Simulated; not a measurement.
## Band gap of PtS2 (1T monolayer) from density functionals to GW

Aim: the gap of PtS2 (1T monolayer) at several levels of theory on one structure, with the time that each takes.

Method: density functionals, hybrids and G0W0, plane waves, PAW.

## Step 1: The structure

The cell holds 3 atoms: 1 Pt and 2 S. Its edges and angles: a = 3.541 Å, b = 3.541 Å, c = 28.200 Å, α = 90.0°, β = 90.0°, γ = 120.0°. Vacuum lies along c.

The structure was relaxed with PBE-D3(BJ). In the band run's own cell and settings the largest force is 0.06 eV/Å. The runs that relaxed it are not among those shown. Spin-orbit coupling is left out unless a step names it. The Coulomb interaction is cut off across the vacuum.

The logs state that the PAW files were generated under PBE.

## Step 2: PBE on the 6×6×1 mesh

Levels along a band path and on the mesh show where this functional puts the band edges.

This step: DFT, PBE, plane waves, PAW; PAW set soft_1.

input.yaml reads:

```yaml
crystal:
  lattice:
    - [3.5414836412, 0.0, 0.0]
    - [-1.7707418206, 3.0670148003, 0.0]
    - [0.0, 0.0, 28.2]
  atoms:
    - { symbol: Pt, position: [0.0, 0.0, 0.5] }
    - { symbol: S, position: [0.3333333333, 0.6666666667, 0.5440355586] }
    - { symbol: S, position: [0.6666666667, 0.3333333333, 0.4559644414] }
  periodic: [true, true, false]
kpoints:
  mp_grid: { grid: [6, 6, 1] }
  band_path:
    path:
      - [0, 0, 0]
      - [0.5, 0, 0]
      - [0.3333333333333, 0.3333333333333, 0]
      - [0, 0, 0]
    npoints: 10
hamiltonian:
  xc: pbe
  pseudopotentials: { kind: paw, paw: { folder: soft_1 } }
scf:
  occupations: { method: fermi_dirac, width: 0.02 }
  n_extra_bands: 5
output:
  eigenvalues: true
  forces: true
  stress: true
  write_density: true
  write_potential: true
  elf: true
  volumetric_format: npy
```

Command:

```
$ dft run input.yaml --threads 4 --pin off --max-ram 17510MiB --backend cpu --events-out ev --progress --plain --runs-dir out
```

Numbers of over 12 decimals in the logs are rounded to 6 here.

The program printed:

```text
scf.n_extra_bands = 5 over 15 filled bands (N_el = 30.0): the run solves 20 bands
Engine: dft, aarch64-unknown-linux-gnu
Pseudopotentials: kind: paw
Pseudopotential: Pt, paw, valence charge 18, recommended cutoff 420 eV (normal), soft_1/Pt.paw
Pseudopotential: S, paw, valence charge 6, recommended cutoff 420 eV (normal), soft_1/S.paw
Functional definition: PBE
  parameter kappa = 0.804
  parameter beta = 0.066725
  exchange = pbe_x(kappa = kappa, mu = beta*pi^2/3)
  correlation = pbe_c(beta = beta)
Crystal: 3 atoms, lattice volume = 306.302 Å³
Basis set: ecut = 420 eV, 5945 PW (Γ), exchange–correlation on 48×48×384 points (8 copies of the dense FFT grid, shifted against one another)
Bands: 20, of which v1, the nominal top of the filled ones, is band 15 counted from 1 (14 counted from 0)
Symmetry: 12 space group operations
Space group: P-3m1 (ITA 164), of the structure as read, at distance tolerance 6.7e-5 Å
k-points: 7 of 36
Non-local potential: Pt, projectors of the file, l = 0: 3, l = 1: 2, l = 2: 2, l = 3: 1
Non-local potential: S, projectors of the file, l = 0: 2, l = 1: 2, l = 2: 1
PAW form: soft (Blöchl's): semilocal exchange-correlation on the pseudo side does not see the compensation charge
PAW one-centre angular grid: Pt, 590 points (default); XC on 64 Gauss nodes
PAW one-centre angular grid: S, 110 points (default); XC on 64 Gauss nodes
Initial density: superposition of atomic densities (neutral atoms: chi_scale 0, normalization atom)
Initial wavefunctions: pseudopotential atomic-orbital guess
Functional: x = pbe(κ = 0.804, μ = 0.219515), c = pbe(β = 0.066725)
SCF iter   1: F=—  HF=-14331.268263 eV  |F-HF|=—  |Δ(HF+E_count)|=         —  Δρ=4.35e-2  dr2=7.10e0  ethr=3.10e-3  ⟨swp⟩=16.9  Hψ=1433  notcnv=0
preconditioner: auto → none  [insulator: Δε(μ)=1.970 eV  Ē_g=9.829 eV  σ=0.020 eV  W_gap=1.00  n_scr=16 (ndim 8)  ℏωp=10.0 eV  f_vac=0.775  D(μ)=0.00/eV (n_scr^D=0)  ε∞_Penn≈2.0]
SCF iter   2: F=—  HF=-14332.458546 eV  |F-HF|=—  |Δ(HF+E_count)|=    1.19e0  Δρ=4.40e-2  dr2=1.22e1  ethr=3.10e-3  ⟨swp⟩=5.1  Hψ=529  notcnv=0  defer=7
SCF iter   3: F=—  HF=-14330.050093 eV  |F-HF|=—  |Δ(HF+E_count)|=    2.41e0  Δρ=1.28e-2  dr2=6.21e-1  ethr=3.10e-3  ⟨swp⟩=5.1  Hψ=511  notcnv=0  defer=6
SCF iter   4: F=—  HF=-14329.948471 eV  |F-HF|=—  |Δ(HF+E_count)|=   1.02e-1  Δρ=3.58e-3  dr2=5.00e-2  ethr=2.07e-3  ⟨swp⟩=4.0  Hψ=312  notcnv=0  defer=7
SCF iter   5: F=—  HF=-14329.939168 eV  |F-HF|=—  |Δ(HF+E_count)|=   9.30e-3  Δρ=9.59e-4  dr2=4.61e-3  ethr=1.67e-4  ⟨swp⟩=4.3  Hψ=322  notcnv=0  defer=7
SCF iter   6: F=—  HF=-14329.938194 eV  |F-HF|=—  |Δ(HF+E_count)|=   9.73e-4  Δρ=1.72e-4  dr2=2.73e-4  ethr=1.54e-5  ⟨swp⟩=3.7  Hψ=333  notcnv=0  defer=7
SCF iter   7: F=—  HF=-14329.938140 eV  |F-HF|=—  |Δ(HF+E_count)|=   5.42e-5  Δρ=4.55e-5  dr2=4.07e-6  ethr=9.11e-7  ⟨swp⟩=3.4  Hψ=266  notcnv=0  defer=7
SCF iter   8: F=—  HF=-14329.938180 eV  |F-HF|=—  |Δ(HF+E_count)|=   3.93e-5  Δρ=8.31e-6  dr2=4.13e-7  ethr=1.36e-8  ⟨swp⟩=3.7  Hψ=336  notcnv=0  defer=7
SCF iter   9: F=-14329.938180 eV  HF=-14329.938180 eV  |F-HF|=1.15e-8  |Δ(HF+E_count)|=   7.86e-8  Δρ=3.87e-6  dr2=2.55e-8  ethr=3.33e-10  ⟨swp⟩=29.1  Hψ=1710  notcnv=0
SCF 1 converged in 9 iterations: F = -14329.938180 eV  dr2 = 2.55e-8
[...]
NSCF: frozen V_eff on 31 k-points
WARN: The input density's exchange-correlation potential varies sharply where the density is thin. Do not read a vacuum level from v_tot or v_xc, or from such a field of the output density. On a cell that repeats whose density bears no net charge and no dipole along the vacuum's axis use v_es (v_loc + v_h of the components); under efield.dipole_correction with no amplitude use v_es + v_field, which holds any external [...]
SCF converged after 9 iterations
Free energy (F): -14329.938180 eV
Harris-Foulkes:  -14329.938180 eV  (|F-HF|=1.15e-8)
Internal energy: -14329.938180 eV  (E = F + TS)
E sigma→0 (E₀):  -14329.938180 eV
Fermi energy:    -5.318531 eV
--- Per-component energies (eV) ---
  E_band       = -807.865673
  E_kinetic    = 805.346605
  E_local      = -47227.549006  (includes V_loc(G=0)·N_el)
  E_nonlocal   = 271.802840
  E_hartree    = 23057.300644
  E_xc         = -409.287358
  E_vxc        = -435.664031  (∫ρ·V_xc dr)
  E_paw        = -10700.381074  (= ΣΔE_a)
  E_vpaw       = -336.385242  (= ΣTr[D̂ρ^β])
  E_aug_tail   = 0.001106  (compensation charges beyond the density's cutoff)
  E_ewald      = 19872.828065
  E_smearing   = -0.000000  (= −TS)
  E_closure    = -0.000000  (closes the sum)
  Σ components = -14329.938180   (vs F -14329.938180, Δ=0.00e0)
--- Forces (eV/Å), atoms counted from 1 ---
  atom   1  Pt    -0.00000000     0.00000000     0.00000000
  atom   2  S     -0.00000000    -0.00000000     0.06354869
  atom   3  S      0.00000000     0.00000000    -0.06354869
  max |Σ_I F_I| component: 2.31e-18 eV/Å
--- 2D stress c σ (N/m, compression-positive) ---
        1.287543      -0.000000       0.000000
       -0.000000       1.287543       0.000000
        0.000000       0.000000       0.000000
  P = ½ c Tr σ = 1.2875 N/m
--- Band table (eV; the first three rows and the last of 7) ---
  k-point 0: bands = [... 11 lower, -7.1739, -7.0594, -6.5916, -6.5916, -3.1068, -3.1068, -0.9169 (-0.9173°), -0.5583, ... 1 higher]
  k-point 1: bands = [... 11 lower, -8.0826, -6.6556, -6.5235, -6.3693, -4.2810, -3.4442, -0.2284 (-0.2297°), -0.0346, ... 1 higher]
  k-point 2: bands = [... 11 lower, -8.4692, -7.5312, -7.1642, -6.7911, -4.1526, -3.4846, -0.6172, 1.0063, ... 1 higher]
  k-point 6: bands = [... 11 lower, -8.8132, -8.6501, -7.0467, -7.0467, -4.1752, -4.1752, 0.5212, 2.6074, ... 1 higher]
  ° read free of the cell's end (the report's vacuum.weakly_bound_levels)
```

The job ended after 2.3 s (4 threads of Arm Neoverse V1, shared host; peak memory 0.52 GiB).

The column dr2 measures how far the density is from self-consistency, as an energy; F and HF (Harris–Foulkes) agree once it is small.

This step gave:

| Quantity | Value |
| --- | --- |
| filled bands | 15 |
| gap | 1.819 eV |
| valence top at | k = (0.150, 0.000, 0.000) |
| conduction bottom at | k = (0.250, 0.000, 0.000) |
| least direct gap | 1.939 eV |
| cell height | 28.20 Å |
| thickness between outer atoms | 2.484 Å |
| ionisation potential (top face) | 6.360 eV |
| electron affinity (top face) | 4.542 eV |

Over mesh and path the gap is 1.819 eV, from k = (0.150, 0.000, 0.000) to k = (0.250, 0.000, 0.000). The least direct gap found is 1.939 eV, at k = (0.200, 0.000, 0.000). On the 6×6×1 mesh alone the same run gives 2.081 eV, so that mesh misses an edge of PBE: 2.081 − 1.819 = +0.262 eV. The program's warnings for this run: xc potential rough in thin density.

## Step 3: PBE+SOC on the 6×6×1 mesh

This run has two-component orbitals with spin-orbit coupling.

This step: DFT, PBE with spin-orbit coupling, plane waves, PAW; PAW set soft_1.

input.yaml reads:

```yaml
crystal:
  lattice:
    - [3.5414836412, 0.0, 0.0]
    - [-1.7707418206, 3.0670148003, 0.0]
    - [0.0, 0.0, 28.2]
  atoms:
    - { symbol: Pt, position: [0.0, 0.0, 0.5] }
    - { symbol: S, position: [0.3333333333, 0.6666666667, 0.5440355586] }
    - { symbol: S, position: [0.6666666667, 0.3333333333, 0.4559644414] }
  periodic: [true, true, false]
kpoints:
  mp_grid: { grid: [6, 6, 1] }
  band_path:
    path:
      - [0.0, 0.0, 0.0]
      - [0.5, 0.0, 0.0]
      - [0.3333333333, 0.3333333333, 0.0]
      - [0.15, 0.0, 0.0]
      - [0.25, 0.0, 0.0]
      - [0.2, 0.0, 0.0]
    npoints: 1
hamiltonian:
  xc: pbe
  pseudopotentials: { kind: paw_fr, paw: { folder: soft_1 } }
scf:
  occupations: { method: fixed }
  n_extra_bands: 10
magnetization:
  noncollinear: true
  spin_orbit: true
output:
  eigenvalues: true
  forces: true
  stress: true
```

The program printed:

```text
[...]
non-collinear run that drives no moment, with spin-orbit: no starting moment large enough to seed its density (crystal.atoms[].spin), no starting occupations that ask for one, no magnetisation constraint and no magnetic field, so the semilocal B_xc is pinned to zero
Crystal: 3 atoms, lattice volume = 306.302 Å³
Basis set: ecut = 420 eV, 5945 PW (Γ), exchange–correlation on 48×48×384 points (8 copies of the dense FFT grid, shifted against one another)
Bands: 40, of which v1, the nominal top of the filled ones, is band 30 counted from 1 (29 counted from 0)
Symmetry: 12 space group operations + 12 with time reversal
[...]
k-points: 7 of 36
Projection manifold: j_resolved (fully-relativistic pseudo-atomic orbitals)
[...]
--- Forces (eV/Å), atoms counted from 1 ---
  atom   1  Pt    -0.00000000     0.00000000     0.00000000
  atom   2  S     -0.00000000    -0.00000000     0.08879710
  atom   3  S      0.00000000     0.00000000    -0.08879710
  max |Σ_I F_I| component: 1.73e-18 eV/Å
--- 2D stress c σ (N/m, compression-positive) ---
        1.307137      -0.000000       0.000000
        0.000000       1.307137       0.000000
        0.000000       0.000000       0.000000
  P = ½ c Tr σ = 1.3071 N/m
--- Band table (eV; the first three rows and the last of 7) ---
  k-point 0: bands = [... 26 lower, -6.7191, -6.7191, -6.5061, -6.5061, -3.2299, -3.2299, -2.9748, -2.9748, ... 6 higher]
  k-point 1: bands = [... 26 lower, -6.5729, -6.5729, -6.2885, -6.2885, -4.2698, -4.2698, -3.4267, -3.4267, ... 6 higher]
  k-point 2: bands = [... 26 lower, -7.1582, -7.1582, -6.6969, -6.6969, -4.1309, -4.1309, -3.4677, -3.4677, ... 6 higher]
  k-point 6: bands = [... 26 lower, -7.1366, -7.1366, -6.9387, -6.9387, -4.1938, -4.1938, -4.1022, -4.1022, ... 6 higher]
  ° read free of the cell's end (the report's vacuum.weakly_bound_levels)
[key lines of the parts left out:]
SCF converged after 8 iterations
Magnetization: |M| = 0.0000 μB,  M = (+0.0000, +0.0000, +0.0000) μB
Free energy (F): -14364.640617 eV
Fermi energy:    -6.288492 eV
```

Run time: 9.5 s. Hardware: 4 threads; peak memory 1.1 GiB; 36 s of CPU time.

Numbers from this step:

```
gap                             : 1.779 eV
valence top at                  : k = (0.150, 0.000, 0.000)
conduction bottom at            : k = (0.250, 0.000, 0.000)
least direct gap                : 1.860 eV
cell height                     : 28.20 Å
thickness between outer atoms   : 2.484 Å
ionisation potential (top face) : 6.288 eV
electron affinity (top face)    : 4.509 eV
```

Over mesh and listed points the gap is 1.779 eV, from k = (0.150, 0.000, 0.000) to k = (0.250, 0.000, 0.000). The least direct gap found is 1.860 eV, at k = (0.200, 0.000, 0.000). On the 6×6×1 mesh alone the same run gives 2.019 eV, so that mesh misses an edge of PBE+SOC: 2.019 − 1.779 = +0.240 eV. PBE+SOC against PBE: 1.779 − 1.819 = −0.040 eV, with the same mesh, set of files (read in its fully relativistic form for the spin-orbit run) and cutoff, and both edges at the same k points. The spin-orbit run sees mesh and listed points alone, so its gap is an upper bound: the coupling can move an edge off these points, and the change over the zone, its sign included where it is small, is not known.

## Step 4: HSE06 on the 6×6×1 mesh

HSE06 mixes in a quarter of exact exchange at short range.

This step: DFT, HSE06, plane waves, PAW; PAW set soft_1.

input.yaml, the sections that differ from step 3:

```yaml
hamiltonian:
  xc: hse06
  pseudopotentials: { kind: paw, paw: { folder: soft_1 } }
scf:
  occupations: { method: fixed }
  n_extra_bands: 5
output:
  eigenvalues: true
# crystal, kpoints: as in step 3
# magnetization: removed
```

The program printed:

```text
[...]
davidson cushion auto → on  (no smearing: the cushion is to keep the highest requested band from converging to the state above it; pin scf.eigensolver.cushion to override)
Crystal: 3 atoms, lattice volume = 306.302 Å³
Basis set: ecut = 420 eV, 5945 PW (Γ)
Bands: 20, of which v1, the nominal top of the filled ones, is band 15 counted from 1 (14 counted from 0)
Symmetry: 12 space group operations
[...]
k-points: 7 of 36
[...]
k-point 0: bands = [... 11 lower, -8.1855, -7.6468, -7.1335, -7.1335, -2.8444, -2.8444, -0.6738, -0.3688, ... 1 higher]
  k-point 1: bands = [... 11 lower, -9.0620, -7.2380, -7.1644, -7.1644, -4.1137, -3.1782, -0.0519, 0.1015, ... 1 higher]
  k-point 2: bands = [... 11 lower, -9.5436, -8.3825, -7.9723, -7.5720, -3.9530, -3.2042, -0.1729, 1.3203, ... 1 higher]
  k-point 6: bands = [... 11 lower, -10.2164, -9.4143, -8.0575, -8.0575, -3.9360, -3.9360, 1.1666, 3.0771, ... 1 higher]
  the weakly bound empty levels are not read free of the cell's end (exact_exchange)
[key lines of the parts left out:]
Free energy (F): -14333.129786 eV
Fermi energy:    -7.047631 eV
```

Wall time 62 s (4 threads); peak memory 3.7 GiB; 3.8 min of CPU time.

Numbers from this step:

```yaml
gap: 2.674 eV
valence_top_at: k = (0.167, 0.167, 0.000)
conduction_bottom_at: k = (0.250, 0.000, 0.000)
least_direct_gap: 2.854 eV
ionisation_potential_top_face: 7.048 eV
electron_affinity_top_face: 4.374 eV
exact_exchange_fraction: 0.25
```

Over mesh and listed points the gap is 2.674 eV, from k = (0.167, 0.167, 0.000) to k = (0.250, 0.000, 0.000). The least direct gap found is 2.854 eV, at k = (0.250, 0.000, 0.000). On the 6×6×1 mesh alone the same run gives 2.934 eV, so that mesh misses an edge of HSE06: 2.934 − 2.674 = +0.260 eV. HSE06 against PBE: 2.674 − 1.819 = +0.855 eV. Mesh, set of files and cutoff are the same, but the valence top lies at another k point, so this need not be the shift of one pair of states.

(Continued in part 2 of 2.)

[Paths, hosts, dates, memory and timing lines, banners, echoed tables and standing remarks are left out of the program output.]

[Logs are printed without paths, hosts, clocks, repeated set-up lines and the standing remarks that a program may print on its own settings, such as how far it seeks lower states.]

[Runs of the session that timed out or met a known fault of the program may be left out.]

[Cells called generated may have been cut or substituted from an entry of the Crystallography Open Database or the Materials Project.]

[Hosts, paths, dates, database ids (printed as entryN), source tags and the programs' standing remarks are cut or masked in the printed files.]
